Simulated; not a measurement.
## MoS2 monolayer (1T): optical mode 3 Eg to Bg single part against strain, fitted and tested on a withheld row

System: MoS2 monolayer (1T), 1 Mo and 2 S in the cell. From the study “MoS2 monolayer (1T) under uniaxial strain along a, the zigzag direction, with the width clamped”.

Method: DFT PBEsol, scalar-relativistic, plane waves, PAW; PAW set soft_1. Settings shared by all rows: cutoff 420 eV. The width is clamped, so the contraction across the strain that a free sheet shows is left out. These are harmonic frequencies at zero temperature: anharmonic shifts, linewidths and thermal expansion are left out. The starting cell was built on a prototype and not taken from a measurement. The PAW files were made for PBE; the program adapts parts of them to the functional of the run, but their partial waves stay those of PBE, an approximation that was not tested in this session. Only the zone centre was solved, so an instability at another wavevector cannot show here.

Optical modes are counted from below at rest and tracked from member to member by their patterns, and modes that stay within 0.3 cm⁻¹ of each other stand once; the cell is clamped and the atoms are relaxed; all runs use 15×15×1 k points and Methfessel-Paxton smearing of 0.2 eV.

The table, with one value held back:

| strain (%) | optical mode 3 Eg to Bg single part (cm⁻¹) |
| --- | --- |
| -3 | 267.64 |
| -2 | 266.29 |
| -1 | 264.69 |
| 0 | ? |
| 1 | 261.64 |
| 2 | 260.45 |
| 3 | 259.39 |
| 4 | 258.27 |
| 5 | 257.01 |

Q: What optical mode 3 Eg to Bg single part should the row at strain = 0 % hold? Fit a suitable law to the other rows.

**Law.** A mode that keeps its pattern shifts smoothly with strain, linearly at first; a cubic holds the slope and its change. In symbols, ω = c0 + c1 x + c2 x² + c3 x³, x in %, with optical mode 3 Eg to Bg single part in cm⁻¹.

**Fit.** Least squares on 8 rows gives c0 = 263.19, c1 = -1.4138, c2 = 0.035445 and c3 = 7.3978e-4.

| strain (%) | computed | fit | computed − fit |
| --- | --- | --- | --- |
| -3 | 267.64 | 267.730 | -0.090 |
| -2 | 266.29 | 266.153 | 0.137 |
| -1 | 264.69 | 264.639 | 0.051 |
| 1 | 261.64 | 261.812 | -0.172 |
| 2 | 260.45 | 260.510 | -0.060 |
| 3 | 259.39 | 259.288 | 0.102 |
| 4 | 258.27 | 258.149 | 0.121 |
| 5 | 257.01 | 257.100 | -0.090 |

At zero strain the mode shifts by -1.41 cm⁻¹, or -0.537 %, for each percent of strain.

**Prediction.** At strain = 0 % the law predicts 263.190 cm⁻¹. The computed value is 263.08 cm⁻¹, 0.110 below the prediction (under 0.1 % of it). The row lies between fitted rows, so this is an interpolation. The miss is about equal to the rms residual of the fit, 0.109.

Wall times in the study that this comes from, which may hold more runs than are used here (PBEsol, MoS2, 3 atoms, cutoff 420 eV), all on 4 threads of Arm Neoverse V2, shared host:

| run | k-mesh | runs | wall time |
| --- | --- | --- | --- |
| cell relaxation | 9×9×1 | 1 | 6.5 s |
| cell relaxation | 15×15×1 | 2 | 7 to 9.8 s each |
| DFPT phonons | 15×15×1 | 9 | 50 to 76 s each |
| relaxation of atoms | 15×15×1 | 8 | 14 to 16 s each |

[Hosts, paths, dates, database ids (printed as entryN), source tags and the programs' standing remarks are cut or masked in the printed files.]
